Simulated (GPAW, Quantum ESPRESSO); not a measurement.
# Core-hole calculation of the O K edge in PbO2 (Fm-3m), part 3 of 4

Aim: the O K edge of PbO2 (Fm-3m) by two routes, a Lanczos recursion (XSpectra) and a sum over empty bands (GPAW), to see which features are robust.

Quantum ESPRESSO 7.5 and GPAW 26.7.0; core-hole supercells, plane-wave PAW LDA.

So far. Step 8 (Spectrum with XCH, O atom 2 (Quantum ESPRESSO)): The total-energy difference is 531.86 eV. One term is added: -8.83 eV, since the hole is spin-paired here and a spin-polarised one costs that much less in the free atom (computed apart). The photon energy is then 523.03 eV. The functional leaves an error in such absolute values: in the free atom LDA prices this hole 4.1 eV below PBE (computed apart), and PBE is itself good to a few eV.

## (9) Another broadening

Level of this step: X-ray absorption near-edge structure, plane-wave PAW LDA, one-electron final states by a Lanczos continued fraction (Quantum ESPRESSO).

The final state's lifetime shortens with energy, so measured features broaden above the edge; the saved Lanczos coefficients are redrawn with a width that grows.

Contents of xspectra_plot.in:

```
&input_xspectra
   calculation='xanes_dipole', edge='K'
   prefix='x', outdir='tmp', xiabs=2, xe0=10.565
   xonly_plot=.true., x_save_file='xanes.sav'
   xniter=3000, xcheck_conv=20, xerror=0.005
   xcoordcrys=.false., xepsilon(1)=1, xepsilon(2)=0, xepsilon(3)=0
/
&plot
   xnepoint=413, xemin=-10, xemax=45, terminator=.true., cut_occ_states=.true.
   gamma_mode='variable', gamma_energy(1)=4, gamma_energy(2)=25, gamma_value(1)=0.3, gamma_value(2)=2.5
/
&pseudos
   filecore='../O.wfc'
/
&cut_occ
   cut_desmooth=0.1, cut_stepl=0.05, cut_stepu=0.05, cut_ierror=1e-5
/
6 6 6 0 0 0
```

The run is started by

```sh
$ OMP_NUM_THREADS=1 xspectra.x -in xspectra_plot.in > xspectra_plot.out
```

Numbers of over 12 decimals in the logs are rounded to 6 here.

What it wrote:

```text
     [... banner and references ...]
Reading input_file
     -------------------------------------------------------------------------

     calculation: xanes_dipole

     xonly_plot: TRUE
        => only the spectrum plot

     main plot parameters:
        cut_occ_states: TRUE
        gamma_mode:  variable
        -> first, constant up to point ( 4.00, 0.30) [eV]
        -> then, linear up to point (25.00, 2.50) [eV]
        -> finally, constant up to xemax
        xemin [eV]: -10.00
        xemax [eV]:  45.00
        xnepoint:  413
[...]
xemin [eV]: -10.00
        xemax [eV]:  45.00
        xnepoint:  413
        energy-dependent broadening parameter:
         -> first, constant up to point ( 4.00, 0.30) [eV]
         -> then, linear up to point (25.00, 2.50) [eV]
         -> finally, constant up to xemax
        Core level energy [eV]:  -543.1
         (from electron binding energy of neutral atoms in X-ray data booklet)

     Cross-section successfully written in xanes.dat

     -------------------------------------------------------------------------
                                END JOB XSpectra
     -------------------------------------------------------------------------
[key lines of the parts left out:]
Fermi level [eV]:  10.9246
```

It took 2.5 s on 1 MPI rank of Arm Neoverse V2, shared host; peak memory 0.05 GiB.

With a Lorentzian half width 0.3 eV up to 4 eV, rising linearly to 2.5 eV at 25 eV, the maxima are 0.8 eV (2.48), 7.6 eV (2.24) and 17.0 eV (1.19).

## (10) Ground state of the crystal (GPAW)

The second program starts from its own ground state, on the same cell and functional.

Contents of scf.py:

```python
import numpy as np
from ase import Atoms
from ase.parallel import parprint, paropen
from gpaw import GPAW, PW, FermiDirac, Mixer, MixerDif, setup_paths
from gpaw.test import gen
setup_paths.insert(0, '.')
gen('O', name='nch1s', xcname='LDA', corehole=(1, 0, 0), write_xml=True)
from gpaw.mpi import world
world.barrier()

atoms = Atoms('PbO2',
    cell=[[0, 2.701992, 2.701992],
     [2.701992, 0, 2.701992],
     [2.701992, 2.701992, 0]],
    scaled_positions=[[0, 0, 0],
     [0.75, 0.75, 0.75],
     [0.25, 0.25, 0.25]],
    pbc=True)
atoms.calc = calc = GPAW(legacy_gpaw=True, mode=PW(500), xc='LDA', setups={1: 'nch1s'},
    kpts={'size': (8, 8, 8), 'gamma': True}, occupations=FermiDirac(0.05),
    charge=0, mixer=Mixer(0.1, 5, 50), maxiter=150,
    convergence={'density': 0.0001}, txt='scf.txt')
energy = atoms.get_potential_energy() + calc.get_reference_energy()
ef = calc.get_fermi_level()
out = dict(energy=energy, fermi=ef, forces=atoms.get_forces().tolist())
parprint(f'all-electron energy {energy:.4f} eV, Fermi level {ef:.4f} eV')
ev = np.array([[calc.get_eigenvalues(k, s) for k in range(len(calc.get_ibz_k_points()))] for s in range(calc.get_number_of_spins())])
out['homo'], out['lumo'], out['counts'] = ev[ev < ef].max(), ev[ev > ef].min(), sorted(set((ev < ef).sum((0, 2)).tolist()))
out['filled'] = (ev[:, 0] < ef).sum(1).tolist()
import json
with paropen('out.json', 'w') as f:
    json.dump(out, f)
```

The run is started by

```sh
$ OMP_NUM_THREADS=1 mpirun -n 4 gpaw python scf.py
```

What it wrote:

```text
Input parameters:
  convergence: {density: 0.0001}
  kpts: {gamma: True,
         size: (8, 8, 8)}
  maxiter: 150
  mixer: {backend: pulay,
          beta: 0.1,
          method: separate,
          nmaxold: 5,
          weight: 50}
  mode: {ecut: 500.0,
         name: pw}
  occupations: {fixmagmom: False,
                name: fermi-dirac,
                width: 0.05}
  setups: {1: nch1s}

Initialize ...

[...]
2s(2) :    -0.872866     1.079797
*s    :     0.127134
2p(4) :    -0.337925     0.876472
*p    :     0.662075
*d    :     0.000000
--------------------------------

Diagonalizing with gridspacing h=0.050

state   all-electron     PAW
-------------------------------
2s:      -0.872866    -0.873954
2p:      -0.337925    -0.341740
*d:                    0.050276
*f:                    0.077289
-------------------------------
all-electron energy -571044.6964 eV, Fermi level 6.0364 eV
[key lines of the parts left out:]
Converged after 14 iterations.
Dipole moment: (0.000000, 0.000000, 0.000000) |e|*Ang
Free energy:    -17.950068
Fermi level: 6.03639
```

The mesh shows no gap, so the system is treated as a metal and the core electron is put at the Fermi level (neutral cell).

## (11) Spectrum without a core hole, O atom 2 (GPAW)

This cheap baseline ignores the attraction of the hole: it shows the absorber's empty states as they are in the ground state. The data set with a hole of occupation 0 only carries the core orbital.

Contents of xas.py:

```python
import numpy as np
from ase import Atoms
from ase.parallel import parprint, paropen
from gpaw import GPAW, PW, FermiDirac, Mixer, MixerDif, setup_paths
from gpaw.test import gen
setup_paths.insert(0, '.')
gen('O', name='nch1s', xcname='LDA', corehole=(1, 0, 0), write_xml=True)
from gpaw.mpi import world
world.barrier()

atoms = Atoms('PbO2',
    cell=[[0, 2.701992, 2.701992],
     [2.701992, 0, 2.701992],
     [2.701992, 2.701992, 0]],
    scaled_positions=[[0, 0, 0],
     [0.75, 0.75, 0.75],
     [0.25, 0.25, 0.25]],
    pbc=True)
atoms.calc = calc = GPAW(legacy_gpaw=True, mode=PW(500), xc='LDA', setups={1: 'nch1s'},
    kpts={'size': (11, 11, 11), 'gamma': True}, occupations=FermiDirac(0.1),
    charge=0, mixer=Mixer(0.1, 5, 50), maxiter=150,
    convergence={'density': 0.0001}, txt='scf.txt')
energy = atoms.get_potential_energy() + calc.get_reference_energy()
ef = calc.get_fermi_level()
out = dict(energy=energy, fermi=ef, forces=atoms.get_forces().tolist())
parprint(f'all-electron energy {energy:.4f} eV, Fermi level {ef:.4f} eV')
ev = np.array([[calc.get_eigenvalues(k, s) for k in range(len(calc.get_ibz_k_points()))] for s in range(calc.get_number_of_spins())])
out['homo'], out['lumo'], out['counts'] = ev[ev < ef].max(), ev[ev > ef].min(), sorted(set((ev < ef).sum((0, 2)).tolist()))
out['filled'] = (ev[:, 0] < ef).sum(1).tolist()

from ase.units import Ha
from gpaw.xas import dipole_matrix_elements
nb = int(calc.get_number_of_electrons() / 2) + 27
top = nb
nscf = calc.fixed_density(kpts={'size': (10, 10, 10), 'gamma': True},
    convergence={'eigenstates': 1.0}, txt='nscf.txt')
nscf.diagonalize_full_hamiltonian(nbands=nb)
cell = atoms.cell.array
ops = [cell.T @ U.T @ np.linalg.inv(cell.T) for U in nscf.wfs.kd.symmetry.op_scc]
E = np.arange(-25, 34, 0.1)
fwhm = np.interp(E, [4, 25], [0.9, 3.5])
Y, X, zero, highest = 0, 0, 1e9, 1e9
for spin in range(nscf.get_number_of_spins()):
    wfs = nscf.wfs
    A = dipole_matrix_elements(wfs.setups[1])
    eps = np.zeros((wfs.kd.nibzkpts, nb))
    d = np.zeros((3, A.shape[1], wfs.kd.nibzkpts, nb), complex)
    for kpt in wfs.kpt_u:
        if kpt.s == spin and 1 in kpt.P_ani:
            eps[kpt.k] = kpt.eps_n * Ha
            d[:, :, kpt.k] = (kpt.weight * wfs.nspins / 2) ** 0.5 * np.inner(A, kpt.P_ani[1])
    world.sum(eps)
    world.sum(d)
    T = np.einsum('amkn,bmkn->abkn', d, d.conj()).real
    T = sum(np.einsum('ai,ijkn,bj->abkn', R, T, R) for R in ops) / len(ops)
    empty = eps > ef
    zero, highest = min(zero, eps[empty].min()), min(highest, eps[:, top - 1].min())
    lines = [(eps, T, empty)] if spin == 0 else lines + [(eps, T, empty)]
for eps, T, empty in lines:
    f = np.einsum('aakn->akn', T).reshape(3, -1)
    x = eps.ravel() - zero
    w = np.interp(x, E, fwhm) / 2.35482
    g = np.exp(-0.5 * ((E[:, None] - x) / w) ** 2) / (w * (2 * np.pi) ** 0.5)
    Y = Y + (f * empty.ravel()) @ g.T
    X = X + (f * ~empty.ravel()) @ g.T
out.update(E=E.round(2).tolist(), xas=Y.tolist(), xes=X.tolist(), zero=zero, valid=highest - zero, nk=len(eps), nb=nb)
for i in range(0, len(E), 10):
    parprint(f'{E[i]:7.2f}', *(f'{v:10.3e}' for v in Y[:, i]))
import json
with paropen('out.json', 'w') as f:
    json.dump(out, f)
```

The run is started by

```sh
$ OMP_NUM_THREADS=1 mpirun -n 4 gpaw python xas.py
```

What it wrote:

```text
Input parameters:
  convergence: {density: 0.0001}
  kpts: {gamma: True,
         size: (11, 11, 11)}
  maxiter: 150
  mixer: {backend: pulay,
          beta: 0.1,
          method: separate,
          nmaxold: 5,
          weight: 50}
  mode: {ecut: 500.0,
         name: pw}
  occupations: {fixmagmom: False,
                name: fermi-dirac,
                width: 0.1}
  setups: {1: nch1s}

Initialize ...

[...]
*p    :     0.662075
*d    :     0.000000
--------------------------------

Diagonalizing with gridspacing h=0.050

state   all-electron     PAW
-------------------------------
2s:      -0.872866    -0.873954
2p:      -0.337925    -0.341740
*d:                    0.050276
*f:                    0.077289
-------------------------------
all-electron energy -571044.6966 eV, Fermi level 6.1891 eV
[...]
32.00  7.060e-05  7.060e-05  7.060e-05
  33.00  5.971e-05  5.971e-05  5.971e-05
[key lines of the parts left out:]
Converged after 12 iterations.
Dipole moment: (0.000000, 0.000000, 0.000000) |e|*Ang
Free energy:    -17.955274
Fermi level: 6.18913
```

The O K spectrum, O atom 2, no core hole (energy from the lowest empty level; intensity scaled to a mean of 1 over the first 20 eV):

```
E (eV)  intensity
  -2.0       0.00
  -1.5       0.00
  -1.0       0.00
  -0.5       0.06
   0.0       0.27
   0.5       0.61
   1.0       1.59
   1.5       3.52
   2.0       3.58
   2.5       1.07
   3.0       0.08
   3.5       0.00
   4.0       0.00
   4.5       0.02
   5.0       0.11
   5.5       0.38
   6.0       0.80
   6.5       1.15
   7.0       1.23
   7.5       1.30
   8.0       1.76
   8.5       2.38
   9.0       2.52
   9.5       2.11
  10.0       1.47
  10.5       0.89
  11.0       0.50
  11.5       0.30
  12.0       0.24
  12.5       0.23
  13.0       0.26
  13.5       0.33
  14.0       0.45
  14.5       0.58
  15.0       0.66
  15.5       0.69
  16.0       0.73
  16.5       0.82
  17.0       0.98
  17.5       1.13
  18.0       1.23
  18.5       1.24
  19.0       1.19
  19.5       1.13
  20.0       1.08
  20.5       1.05
  21.0       1.01
  21.5       0.95
  22.0       0.85
  22.5       0.73
  23.0       0.62
  23.5       0.53
  24.0       0.48
  24.5       0.46
  25.0       0.45
  25.5       0.45
  26.0       0.45
  26.5       0.45
  27.0       0.45
  27.5       0.46
  28.0       0.50
  28.5       0.55
  29.0       0.63
  29.5       0.71
  30.0       0.79
  30.5       0.84
  31.0       0.86
  31.5       0.84
  32.0       0.79
```

Main maxima below 24 eV (height): 1.8 eV (4.05), 8.9 eV (2.54) and 18.3 eV (1.25). 

The same matrix elements for filled bands give the O K emission of O atom 2 (ground-state approximation; energy from the lowest empty level, largest value 1):

```
E (eV)  emission
-24.00      0.00
-23.25      0.00
-22.50      0.00
-21.75      0.00
-21.00      0.00
-20.25      0.00
-19.50      0.00
-18.75      0.00
-18.00      0.00
-17.25      0.00
-16.50      0.00
-15.75      0.01
-15.00      0.00
-14.25      0.00
-13.50      0.00
-12.75      0.00
-12.00      0.00
-11.25      0.00
-10.50      0.00
 -9.75      0.00
 -9.00      0.01
 -8.25      0.06
 -7.50      0.06
 -6.75      0.04
 -6.00      0.02
 -5.25      0.09
 -4.50      0.30
 -3.75      0.43
 -3.00      0.46
 -2.25      0.39
 -1.50      0.77
 -0.75      0.92
  0.00      0.16
  0.75      0.00
  1.50      0.00
  2.25      0.00
  3.00      0.00
```

Emission maxima: -3.2 eV (0.48) and -1.0 eV (1.00).

## (12) Reference energy of the supercell (GPAW)

Total energies of two programs can't be mixed, so the cell and mesh of GPAW's hole run get a reference energy of their own.

Changes to scf.py since step 10:

```diff
@@ -10,12 +10,21 @@
 
-atoms = Atoms('PbO2',
-    cell=[[0, 2.701992, 2.701992],
-     [2.701992, 0, 2.701992],
-     [2.701992, 2.701992, 0]],
+atoms = Atoms('Pb4O8',
+    cell=[[0, 0, 5.403984],
+     [5.403984, 0, 0],
+     [0, 5.403984, 0]],
     scaled_positions=[[0, 0, 0],
+     [0, 0.5, 0.5],
+     [0.5, 0.5, 0],
+     [0.5, 0, 0.5],
      [0.75, 0.75, 0.75],
-     [0.25, 0.25, 0.25]],
+     [0.75, 0.25, 0.25],
+     [0.25, 0.25, 0.75],
+     [0.25, 0.75, 0.25],
+     [0.25, 0.25, 0.25],
+     [0.25, 0.75, 0.75],
+     [0.75, 0.75, 0.25],
+     [0.75, 0.25, 0.75]],
     pbc=True)
-atoms.calc = calc = GPAW(legacy_gpaw=True, mode=PW(500), xc='LDA', setups={1: 'nch1s'},
-    kpts={'size': (8, 8, 8), 'gamma': True}, occupations=FermiDirac(0.05),
+atoms.calc = calc = GPAW(legacy_gpaw=True, mode=PW(500), xc='LDA', setups={4: 'nch1s'},
+    kpts={'size': (5, 5, 5), 'gamma': True}, occupations=FermiDirac(0.1),
     charge=0, mixer=Mixer(0.1, 5, 50), maxiter=150,
```

The run is started by

```sh
$ OMP_NUM_THREADS=1 mpirun -n 4 gpaw python scf.py
```

What it wrote:

```text
Input parameters:
  convergence: {density: 0.0001}
  kpts: {gamma: True,
         size: (5, 5, 5)}
  maxiter: 150
  mixer: {backend: pulay,
          beta: 0.1,
          method: separate,
          nmaxold: 5,
          weight: 50}
  mode: {ecut: 500.0,
         name: pw}
  occupations: {fixmagmom: False,
                name: fermi-dirac,
                width: 0.1}
  setups: {4: nch1s}

Initialize ...

[...]
2s(2) :    -0.872866     1.079797
*s    :     0.127134
2p(4) :    -0.337925     0.876472
*p    :     0.662075
*d    :     0.000000
--------------------------------

Diagonalizing with gridspacing h=0.050

state   all-electron     PAW
-------------------------------
2s:      -0.872866    -0.873954
2p:      -0.337925    -0.341740
*d:                    0.050276
*f:                    0.077289
-------------------------------
all-electron energy -2284178.7970 eV, Fermi level 6.1982 eV
[key lines of the parts left out:]
Converged after 13 iterations.
Dipole moment: (0.000000, 0.000000, 0.000000) |e|*Ang
Free energy:    -71.830478
Fermi level: 6.19821
```

Reference energy: -2284178.797 eV with the cores included.

(Continued in part 4 of 4.)

[Banner, clock and machine lines of the logs are left out without a mark of their own.]

[Logs are printed without paths, hosts, clocks, repeated set-up lines and the standing remarks that a program may print on its own settings, such as how far it seeks lower states.]

[Hosts, paths, dates, database ids (printed as entryN), source tags and the programs' standing remarks are cut or masked in the printed files.]

[Lists of maxima count a maximum above −3 eV only where it reaches 4 % of the highest in the window and stands out from its surroundings by 2 % of it (1.5 % where it reaches 55 %); shoulders and weaker maxima are passed over, and of the rest the first, up to two pre-edge ones and the few strongest are named.]
